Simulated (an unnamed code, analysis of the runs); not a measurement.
Entries from a set of simulations; values are calculated unless marked as measured. Some values are withheld and marked by numbers in brackets.

```
From contact to tunnelling in a linear Pt chain
1.0
     7.50000    0.00000    0.00000
     0.00000    7.50000    0.00000
     0.00000    0.00000   28.15597
Pt
12
Direct
  0.50000 0.50000 0.00000
  0.50000 0.50000 0.08393
  0.50000 0.50000 0.16785
  0.50000 0.50000 0.25178
  0.50000 0.50000 0.33570
  0.50000 0.50000 0.41963
  0.50000 0.50000 0.49645
  0.50000 0.50000 0.58037
  0.50000 0.50000 0.66430
  0.50000 0.50000 0.74822
  0.50000 0.50000 0.83215
  0.50000 0.50000 0.91607
# method: DFT revPBE, plane waves, PAW; transmission of a junction in a chain (and 5 further levels or steps)
# program: the unnamed code and analysis of the runs above
# settings of one run: stretch of the bond -0.2 Å, cutoff 420 eV, 1×1×5 k-mesh, smearing width 0.05 eV, PAW set soft 2
# cost: 12 runs, 24 min in all on 4 threads of AMD EPYC 7571, shared host (the runs of this entry)
# notes: The program’s warnings: xc potential rough in thin density. Spin-orbit coupling is left out. Spin-orbit coupling is left out, which matters for the bands of heavy atoms. A junction with open d shells ran without spin, and none was tried there; atoms at the junction may want a moment. The lead’s cell of one atom keeps the chain straight and evenly spaced; a zigzag or dimerised form may lie lower.
# conductance, bond stretched by -0.2 Å: 3.93 G₀
# conductance, bond stretched by 0.3 Å: 3.72 G₀
# conductance, bond stretched by 0.7 Å: 2.46 G₀
# conductance, bond stretched by 1.2 Å: 1.05 G₀
# conductance, bond stretched by 1.8 Å: 0.330 G₀
# conductance, bond stretched by 2.5 Å: 0.0737 G₀
# conductance, bond stretched by 3.3 Å: 0.0126 G₀
# conductance, bond stretched by 4.2 Å: 0.00167 G₀
# mean slope of −ln G over the 4 widest gaps: [1]
```

Q: Give the missing entries.

[1] mean slope of −ln G over the 4 widest gaps (linear Pt chain): 2.20 per Å, one decade in 1.04 Å. If the last points tunnel through a flat barrier, the slope of 2.20 per Å, fitted over the 4 widest gaps, answers to an apparent barrier of 4.6 eV; this is no work function, since the chain's confinement and orbital character enter.

[Logs are printed without paths, hosts, clocks, repeated set-up lines and the standing remarks that a program may print on its own settings, such as how far it seeks lower states.]

[Hosts, paths, dates, database ids (printed as entryN), source tags and the programs' standing remarks are cut or masked in the printed files.]
